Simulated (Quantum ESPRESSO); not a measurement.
## Strain and the band edges of Cd2SeS (invented, CuAu-ordered zincblende type)

Aim: how do the band edges of Cd2SeS (invented, CuAu-ordered zincblende type) move and split under small strains? The cell was relaxed beforehand at this level; its volume lies 3.3 % over that of the starting entry.

Program: Quantum ESPRESSO 7.5. Level of theory: DFT PBE, scalar-relativistic, plane waves, GBRV ultrasoft pseudopotentials. Results are calculated unless marked as measured.

## (1) Set-up

The structure is tetragonal, space group P-4m2 (No. 115). Conventional cell: a = 4.284 Å, b = 4.284 Å, c = 6.058 Å, α = 90.00°, β = 90.00°, γ = 90.00°. Nearest to S lie 4 Cd at 2.58 Å. Nearest to Se lie 4 Cd at 2.67 Å. Nearest to Cd lie 2 S at 2.58 Å and 2 Se at 2.67 Å. Farther neighbours and most contacts between anions are not listed.

## (2) Ground state

The self-consistent density of the unstrained cell, on which its band runs build.

scf.in reads:

```
&CONTROL
  calculation = 'scf'
  prefix      = 'x'
  outdir      = './tmp'
  pseudo_dir  = './pseudo'
  tprnfor     = .true.
  tstress     = .true.
/
&SYSTEM
  ibrav       = 0
  nat         = 4
  ntyp        = 3
  ecutwfc     = 40.0
  ecutrho     = 240.0
  occupations = 'fixed'
  nbnd        = 20
/
&ELECTRONS
  conv_thr         = 1.0d-12
  mixing_beta      = 0.7
  electron_maxstep = 100
/
ATOMIC_SPECIES
 S      32.0600  S.upf
 Se     78.9710  Se.upf
 Cd    112.4140  Cd.upf
CELL_PARAMETERS angstrom
     4.284436244    0.000000000    0.000000000
     0.000000000    4.284436244    0.000000000
     0.000000000    0.000000000    6.058350992
ATOMIC_POSITIONS crystal
 S      0.000000000   0.000000000   0.000000000
 Se     0.500000000   0.500000000   0.500000000
 Cd     0.000000000   0.500000000   0.238029078
 Cd     0.500000000   0.000000000   0.761970922
K_POINTS automatic
 6 6 4 0 0 0
```

On the command line:

```sh
> OMP_NUM_THREADS=1 mpirun -n 4 pw.x -nk 4 -in scf.in > scf.out
```

The log of the run:

```text
Program PWSCF v.7.5

     This program is part of the open-source Quantum ESPRESSO suite
     for quantum simulation of materials; please cite
         "P. Giannozzi et al., J. Phys.:Condens. Matter 21 395502 (2009);
         "P. Giannozzi et al., J. Phys.:Condens. Matter 29 465901 (2017);
         "P. Giannozzi et al., J. Chem. Phys. 152 154105 (2020);
     in publications or presentations arising from this work. More details at

     Message from routine setup:
[...]
Computing stress (Cartesian axis) and pressure

     negative rho (up, down):  4.399E-02 0.000E+00
          total   stress  (Ry/bohr**3)                   (kbar)     P=        0.85
   0.00000589  -0.00000000   0.00000000            0.87       -0.00        0.00
  -0.00000000   0.00000589   0.00000000           -0.00        0.87        0.00
   0.00000000   0.00000000   0.00000551            0.00        0.00        0.81

     Writing all to output data dir ./tmp/x.save/ :
     XML data file, charge density, pseudopotentials, collected wavefunctions

   JOB DONE.
[key lines of the parts left out:]
!    total energy              =    -297.33278651 Ry
convergence has been achieved in  13 iterations
```

Wall time 14 s (4 MPI ranks of AMD EPYC 9R14 (Zen 4), shared host); peak memory 0.12 GiB.

This step gave:

```yaml
free_energy: -4045.4186 eV
energy_per_atom: -1011.3547 eV
volume_per_atom: 27.80 Å³
pressure: 0.085 GPa
gap_on_the_ground_state_mesh: 0.6842 eV
```

At this level the gap is 0.68 eV on the k-mesh of the self-consistent run, which can miss the band edges.

## (3) Effective masses

The curvature is taken from levels at small steps around each extremum, in 13 directions and at two step lengths.

bands.in reads:

```
&CONTROL
  verbosity = 'high'
  calculation = 'bands'
  prefix      = 'x'
  outdir      = './tmp'
  pseudo_dir  = './pseudo'
/
&SYSTEM
  nbnd = 28
  ibrav       = 0
  nat         = 4
  ntyp        = 3
  ecutwfc     = 40.0
  ecutrho     = 240.0
  occupations = 'fixed'
/
&ELECTRONS
  diago_full_acc = .true.
  diago_thr_init = 1.0d-9
  conv_thr         = 1.0d-12
  mixing_beta      = 0.7
  electron_maxstep = 100
/
ATOMIC_SPECIES
 S      32.0600  S.upf
 Se     78.9710  Se.upf
 Cd    112.4140  Cd.upf
CELL_PARAMETERS angstrom
     4.284436244    0.000000000    0.000000000
     0.000000000    4.284436244    0.000000000
     0.000000000    0.000000000    6.058350992
ATOMIC_POSITIONS crystal
 S      0.000000000   0.000000000   0.000000000
 Se     0.500000000   0.500000000   0.500000000
 Cd     0.000000000   0.500000000   0.238029078
 Cd     0.500000000   0.000000000   0.761970922
K_POINTS crystal
 159
   0.000000000  0.000000000  0.000000000 1
   0.005455114  0.000000000  0.000000000 1
   0.000000000  0.005455114  0.000000000 1
   0.000000000  0.000000000  0.007713732 1
   0.003857348  0.003857348  0.000000000 1
   0.003857348 -0.003857348  0.000000000 1
   0.003857348  0.000000000  0.005454432 1
   0.003857348  0.000000000 -0.005454432 1
      [... 151 more points cut here ...]
```

On the command line:

```sh
> OMP_NUM_THREADS=1 mpirun -n 4 pw.x -nk 4 -in bands.in > bands.out
```

The log of the run:

```text
[banner, memory and clock lines left out]
Program PWSCF v.7.5

     Atomic positions and unit cell read from directory:
     ./tmp/x.save/

     Message from routine setup:
     using ibrav=0 with symmetry is DISCOURAGED, use correct ibrav instead

     G-vector sticks info

     bravais-lattice index     =            0
     lattice parameter (alat)  =       8.0964  a.u.
     unit-cell volume          =     750.4788 (a.u.)^3
     number of atoms/cell      =            4
     number of atomic types    =            3
     number of electrons       =        36.00
[...]
13.7878  14.9829  14.9835  15.1399

          k = 0.0000 0.0055 0.0000 (  3227 PWs)   bands (ev):

[...]
13.7878  14.9829  14.9835  15.1399

          k = 0.0000 0.0000 0.0055 (  3227 PWs)   bands (ev):

[...]
13.7875  14.9832  14.9832  15.1399

     [... levels at further points cut ...]
          k = 0.0315-0.5315-0.3851 (  3193 PWs)   bands (ev):

[...]
-2.4042  -2.4022  -2.1807  -2.1015   0.6644   0.8708   3.8744   4.0917
     4.1764   4.4063   7.4239   7.6296  11.3600  11.4599  11.6187  11.6553
    11.8988  12.4553  15.1358  15.3606

     XML data file, pseudopotentials, collected wavefunctions
```

Elapsed: 32 s, on 4 MPI ranks; peak memory 0.1 GiB.

Numbers from this step:

| Quantity | Value |
| --- | --- |
| gap | 0.6842 eV |
| least direct gap at the extrema | 0.6842 eV |

Principal masses from central differences at 0.008 and 0.03 1/Å; none where several bands meet, where no mass tensor could be fitted or where the gap at the point is too small for a parabola; 0.04 and 0.08 1/Å away from Γ, extrapolated to zero step, since the plane-wave count jumps with k. Band extrema:

```tsv
band	point	k1	k2	k3	valleys in the zone	degeneracy	E - E_VBM (eV)	direct gap there (eV)	m1 (m_e)	m2 (m_e)	m3 (m_e)	DOS mass of one valley (m_e)	conductivity mass (m_e)	non-parabolicity (1/eV)
conduction	Γ	0	0	0	1	1	0.6842	0.6842	0.0774	0.0774	0.0802	0.0783	0.0783	1.4
valence	Γ	0	0	0	1	2	0	0.6842	-	-	-	-	-	-
valence	R	0	0.5	0.5	2	1	-0.4557	2.919	0.227	2.98	18	2.3	0.627	-
```

The refined gap is 0.684 eV, within a few meV of the value on the ground-state mesh.

## (4) Ground state of the strained cell: uniform, +1 %

Uniform scaling of the cell gives the volume potentials and the stiffness against it.

The cell differs from the one that the last finished run ended in (a 4.284 → 4.327 Å, b 4.284 → 4.327 Å, c 6.058 → 6.119 Å).

relax.in reads:

```
&CONTROL
  calculation   = 'relax'
  prefix        = 'x'
  outdir        = './tmp'
  pseudo_dir    = './pseudo'
  tprnfor       = .true.
  tstress       = .true.
  forc_conv_thr = 1.5d-04
  etot_conv_thr = 1.0d-06
  nstep         = 40
/
&SYSTEM
  ibrav       = 0
  nat         = 4
  ntyp        = 3
  ecutwfc     = 40.0
  ecutrho     = 240.0
  occupations = 'fixed'
  nbnd        = 20
/
&ELECTRONS
  conv_thr         = 1.0d-10
  mixing_beta      = 0.7
  electron_maxstep = 100
/
&IONS
/
ATOMIC_SPECIES
 S      32.0600  S.upf
 Se     78.9710  Se.upf
 Cd    112.4140  Cd.upf
CELL_PARAMETERS angstrom
     4.327280606    0.000000000    0.000000000
     0.000000000    4.327280606    0.000000000
     0.000000000    0.000000000    6.118934502
ATOMIC_POSITIONS crystal
 S      0.000000000   0.000000000   0.000000000
 Se     0.500000000   0.500000000   0.500000000
 Cd     0.000000000   0.500000000   0.238029078
 Cd     0.500000000   0.000000000   0.761970922
K_POINTS automatic
 4 4 4 0 0 0
```

On the command line:

```sh
> OMP_NUM_THREADS=1 mpirun -n 4 pw.x -nk 4 -in relax.in > relax.out
```

The log of the run:

```text
[banner, memory and clock lines left out]
Program PWSCF v.7.5

     Message from routine setup:
     using ibrav=0 with symmetry is DISCOURAGED, use correct ibrav instead

     G-vector sticks info

     bravais-lattice index     =            0
     lattice parameter (alat)  =       8.1774  a.u.
     unit-cell volume          =     773.2190 (a.u.)^3
     number of atoms/cell      =            4
     number of atomic types    =            3
     number of electrons       =        36.00
[...]
bfgs converged in   5 scf cycles and   4 bfgs steps
     (criteria: energy <  1.0E-06 Ry, force <  1.5E-04 Ry/Bohr)

     End of BFGS Geometry Optimization

     Final energy             =    -297.3303218972 Ry

     File ./tmp/x.bfgs deleted, as requested
Begin final coordinates

ATOMIC_POSITIONS (crystal)
[...]
Cd               0.0000000000        0.5000000000        0.2382839434
Cd               0.5000000000        0.0000000000        0.7617160566
End final coordinates

     XML data file, charge density, pseudopotentials, collected wavefunctions
[key lines of the parts left out:]
!    total energy              =    -297.33032190 Ry
convergence has been achieved in   6 iterations
```

It took 27 s on 4 MPI ranks; peak memory 0.14 GiB.

Hardly anything moved in the relaxation; the energy changed by under 0.2 meV an atom.

A gap read on the k-mesh alone can miss the band edges.

## (5) Strained cell: uniform, +1 %

The levels at the band extrema in this cell.

bands.in reads:

```
&CONTROL
  verbosity = 'high'
  calculation   = 'bands'
  prefix        = 'x'
  outdir        = './tmp'
  pseudo_dir    = './pseudo'
/
&SYSTEM
  nbnd = 26
  ibrav       = 0
  nat         = 4
  ntyp        = 3
  ecutwfc     = 40.0
  ecutrho     = 240.0
  occupations = 'fixed'
/
&ELECTRONS
  diago_full_acc = .true.
  diago_thr_init = 1.0d-9
  conv_thr         = 1.0d-10
  mixing_beta      = 0.7
  electron_maxstep = 100
/
ATOMIC_SPECIES
 S      32.0600  S.upf
 Se     78.9710  Se.upf
 Cd    112.4140  Cd.upf
CELL_PARAMETERS angstrom
     4.327280606    0.000000000    0.000000000
     0.000000000    4.327280606    0.000000000
     0.000000000    0.000000000    6.118934502
ATOMIC_POSITIONS crystal
 S      0.000000000   0.000000000   0.000000000
 Se     0.500000000   0.500000000   0.500000000
 Cd     0.000000000   0.500000000   0.238283943
 Cd     0.500000000   0.000000000   0.761716057
K_POINTS crystal
 2
   0.000000000  0.000000000  0.000000000 1
   0.000000000  0.000000000  0.000000000 1
```

On the command line:

```sh
> OMP_NUM_THREADS=1 mpirun -n 4 pw.x -nk 4 -in bands.in > bands.out
```

The log of the run:

```text
[banner, memory and clock lines left out]
Program PWSCF v.7.5

     Atomic positions and unit cell read from directory:
     ./tmp/x.save/

     Message from routine setup:
     using ibrav=0 with symmetry is DISCOURAGED, use correct ibrav instead

     Message from routine divide_et_impera:
     suboptimal parallelization: some nodes have no k-points

     G-vector sticks info

     bravais-lattice index     =            0
     lattice parameter (alat)  =       8.1774  a.u.
     unit-cell volume          =     773.2190 (a.u.)^3
     number of atoms/cell      =            4
[...]
k = 0.0000 0.0000 0.0000 (  3299 PWs)   bands (ev):

    -7.5409  -7.0908  -3.0618  -3.0618  -3.0593  -2.8882  -2.8214  -2.8214
    -2.7296  -2.7276  -2.6689  -2.3900   0.8322   2.8666   2.8666   4.5113
     4.5597   4.5597   5.1771   7.9961   8.4382  10.7267  10.7267  10.7338
    13.3285  14.4691

          k = 0.0000 0.0000 0.0000 (  3299 PWs)   bands (ev):

    -7.5409  -7.0908  -3.0618  -3.0618  -3.0593  -2.8882  -2.8214  -2.8214
    -2.7296  -2.7276  -2.6689  -2.3900   0.8322   2.8666   2.8666   4.5113
     4.5597   4.5597   5.1771   7.9961   8.4382  10.7267  10.7267  10.7338
    13.3285  14.4691

     XML data file, pseudopotentials, collected wavefunctions
```

Elapsed: 3.5 s, on 4 MPI ranks; peak memory 0.14 GiB; 12 s of CPU time.

From the highest filled level of the list; bands 1 to 18 are filled. Levels at the listed points:

```tsv
k1	k2	k3	band 16 (eV)	band 17 (eV)	band 18 (eV)	band 19 (eV)	band 20 (eV)	band 21 (eV)
0	0	0	-0.0485	0	0	0.6174	3.436	3.878
0	0	0	-0.0485	0	0	0.6174	3.436	3.878
```

## (6) Ground state of the strained cell: uniform, -1 %

The same strain reversed: the difference of the two runs gives the linear term.

The cell differs from the one that the last finished run ended in (a 4.327 → 4.242 Å, b 4.327 → 4.242 Å, c 6.119 → 5.998 Å).

Changes to relax.in since step 4:

```diff
@@ -32,5 +32,5 @@
 CELL_PARAMETERS angstrom
-     4.327280606    0.000000000    0.000000000
-     0.000000000    4.327280606    0.000000000
-     0.000000000    0.000000000    6.118934502
+     4.241591882    0.000000000    0.000000000
+     0.000000000    4.241591882    0.000000000
+     0.000000000    0.000000000    5.997767482
 ATOMIC_POSITIONS crystal
```

On the command line:

```sh
> OMP_NUM_THREADS=1 mpirun -n 4 pw.x -nk 4 -in relax.in > relax.out
```

The log of the run:

```text
[banner, memory and clock lines left out]
Program PWSCF v.7.5

     Message from routine setup:
     using ibrav=0 with symmetry is DISCOURAGED, use correct ibrav instead

     G-vector sticks info

     bravais-lattice index     =            0
     lattice parameter (alat)  =       8.0154  a.u.
     unit-cell volume          =     728.1888 (a.u.)^3
     number of atoms/cell      =            4
     number of atomic types    =            3
     number of electrons       =        36.00
[...]
bfgs converged in   4 scf cycles and   3 bfgs steps
     (criteria: energy <  1.0E-06 Ry, force <  1.5E-04 Ry/Bohr)

     End of BFGS Geometry Optimization

     Final energy             =    -297.3292653790 Ry

     File ./tmp/x.bfgs deleted, as requested
Begin final coordinates

ATOMIC_POSITIONS (crystal)
[...]
Cd               0.0000000000        0.5000000000        0.2378964731
Cd               0.5000000000        0.0000000000        0.7621035269
End final coordinates

     XML data file, charge density, pseudopotentials, collected wavefunctions
[key lines of the parts left out:]
!    total energy              =    -297.32926538 Ry
convergence has been achieved in   6 iterations
```

The job ended after 21 s (4 MPI ranks; peak memory 0.14 GiB).

No atom moved by 0.005 Å in the relaxation.

## (7) Strained cell: uniform, -1 %

Changes to bands.in since step 5:

```diff
@@ -28,5 +28,5 @@
 CELL_PARAMETERS angstrom
-     4.327280606    0.000000000    0.000000000
-     0.000000000    4.327280606    0.000000000
-     0.000000000    0.000000000    6.118934502
+     4.241591882    0.000000000    0.000000000
+     0.000000000    4.241591882    0.000000000
+     0.000000000    0.000000000    5.997767482
 ATOMIC_POSITIONS crystal
@@ -34,4 +34,4 @@
  Se     0.500000000   0.500000000   0.500000000
- Cd     0.000000000   0.500000000   0.238283943
- Cd     0.500000000   0.000000000   0.761716057
+ Cd     0.000000000   0.500000000   0.237896473
+ Cd     0.500000000   0.000000000   0.762103527
 K_POINTS crystal
```

On the command line:

```sh
> OMP_NUM_THREADS=1 mpirun -n 4 pw.x -nk 4 -in bands.in > bands.out
```

The log of the run:

```text
[banner, memory and clock lines left out]
Program PWSCF v.7.5

     Atomic positions and unit cell read from directory:
     ./tmp/x.save/

     Message from routine setup:
     using ibrav=0 with symmetry is DISCOURAGED, use correct ibrav instead

     Message from routine divide_et_impera:
     suboptimal parallelization: some nodes have no k-points

     G-vector sticks info

     bravais-lattice index     =            0
     lattice parameter (alat)  =       8.0154  a.u.
     unit-cell volume          =     728.1888 (a.u.)^3
     number of atoms/cell      =            4
[...]
k = 0.0000 0.0000 0.0000 (  3059 PWs)   bands (ev):

    -7.1509  -6.6407  -2.5298  -2.5298  -2.5270  -2.3353  -2.2409  -2.2409
    -2.1308  -2.1291  -2.0586  -1.7398   1.2854   3.3820   3.3820   5.2209
     5.2711   5.2711   6.0113   8.6135   9.2376  11.4432  11.4432  11.4534
    14.2847  15.5274

          k = 0.0000 0.0000 0.0000 (  3059 PWs)   bands (ev):

    -7.1509  -6.6407  -2.5298  -2.5298  -2.5270  -2.3353  -2.2409  -2.2409
    -2.1308  -2.1291  -2.0586  -1.7398   1.2854   3.3820   3.3820   5.2209
     5.2711   5.2711   6.0113   8.6135   9.2376  11.4432  11.4432  11.4534
    14.2847  15.5274

     XML data file, pseudopotentials, collected wavefunctions
```

The job ended after 3.1 s (4 MPI ranks; peak memory 0.14 GiB).

From the highest filled level of the list; bands 1 to 18 are filled. Levels at the listed points:

```tsv
k1	k2	k3	band 16 (eV)	band 17 (eV)	band 18 (eV)	band 19 (eV)	band 20 (eV)	band 21 (eV)
0	0	0	-0.0502	0	0	0.7402	3.342	3.966
0	0	0	-0.0502	0	0	0.7402	3.342	3.966
```

## (8) Ground state of the strained cell: along x, +1 %

A stretch along x gives the potentials and stresses for that axis.

The cell differs from the one that the last finished run ended in (a 4.242 → 4.327 Å, b 4.242 → 4.284 Å, c 5.998 → 6.058 Å).

Changes to relax.in since step 6:

```diff
@@ -32,5 +32,5 @@
 CELL_PARAMETERS angstrom
-     4.241591882    0.000000000    0.000000000
-     0.000000000    4.241591882    0.000000000
-     0.000000000    0.000000000    5.997767482
+     4.327280606    0.000000000    0.000000000
+     0.000000000    4.284436244    0.000000000
+     0.000000000    0.000000000    6.058350992
 ATOMIC_POSITIONS crystal
```

On the command line:

```sh
> OMP_NUM_THREADS=1 mpirun -n 4 pw.x -nk 4 -in relax.in > relax.out
```

The log of the run:

```text
[banner, memory and clock lines left out]
Program PWSCF v.7.5

     Message from routine setup:
     using ibrav=0 with symmetry is DISCOURAGED, use correct ibrav instead

     G-vector sticks info

     bravais-lattice index     =            0
     lattice parameter (alat)  =       8.1774  a.u.
     unit-cell volume          =     757.9835 (a.u.)^3
     number of atoms/cell      =            4
     number of atomic types    =            3
     number of electrons       =        36.00
[...]
bfgs converged in   6 scf cycles and   5 bfgs steps
     (criteria: energy <  1.0E-06 Ry, force <  1.5E-04 Ry/Bohr)

     End of BFGS Geometry Optimization

     Final energy             =    -297.3309442038 Ry

     File ./tmp/x.bfgs deleted, as requested
Begin final coordinates

ATOMIC_POSITIONS (crystal)
[...]
Cd               0.0000000000        0.5000000000        0.2390704113
Cd               0.5000000000        0.0000000000        0.7628989118
End final coordinates

     XML data file, charge density, pseudopotentials, collected wavefunctions
[key lines of the parts left out:]
!    total energy              =    -297.33094420 Ry
convergence has been achieved in   5 iterations
```

Run time: 39 s. Hardware: 4 MPI ranks; peak memory 0.14 GiB; 2.6 min of CPU time.

Step by step:

```tsv
step	energy less that of the first step (eV)	largest force (eV/Å)
1	0.0000	0.0532
2	-0.0002	0.0433
3	-0.0003	0.0332
4	-0.0005	0.0185
5	-0.0006	0.0022
6	-0.0006	0.0018
```

From the first step to the last the energy fell by 0.001 eV, and the largest move was 0.006 Å (Cd3 and 1 other atom alike).

(Part 1 of 2 ends here.)

[Launcher and loader lines and one remark on files are left out of these logs.]

[Logs are printed without paths, hosts, clocks, repeated set-up lines and the standing remarks that a program may print on its own settings, such as how far it seeks lower states.]

[Hosts, paths, dates, database ids (printed as entryN), source tags and the programs' standing remarks are cut or masked in the printed files.]
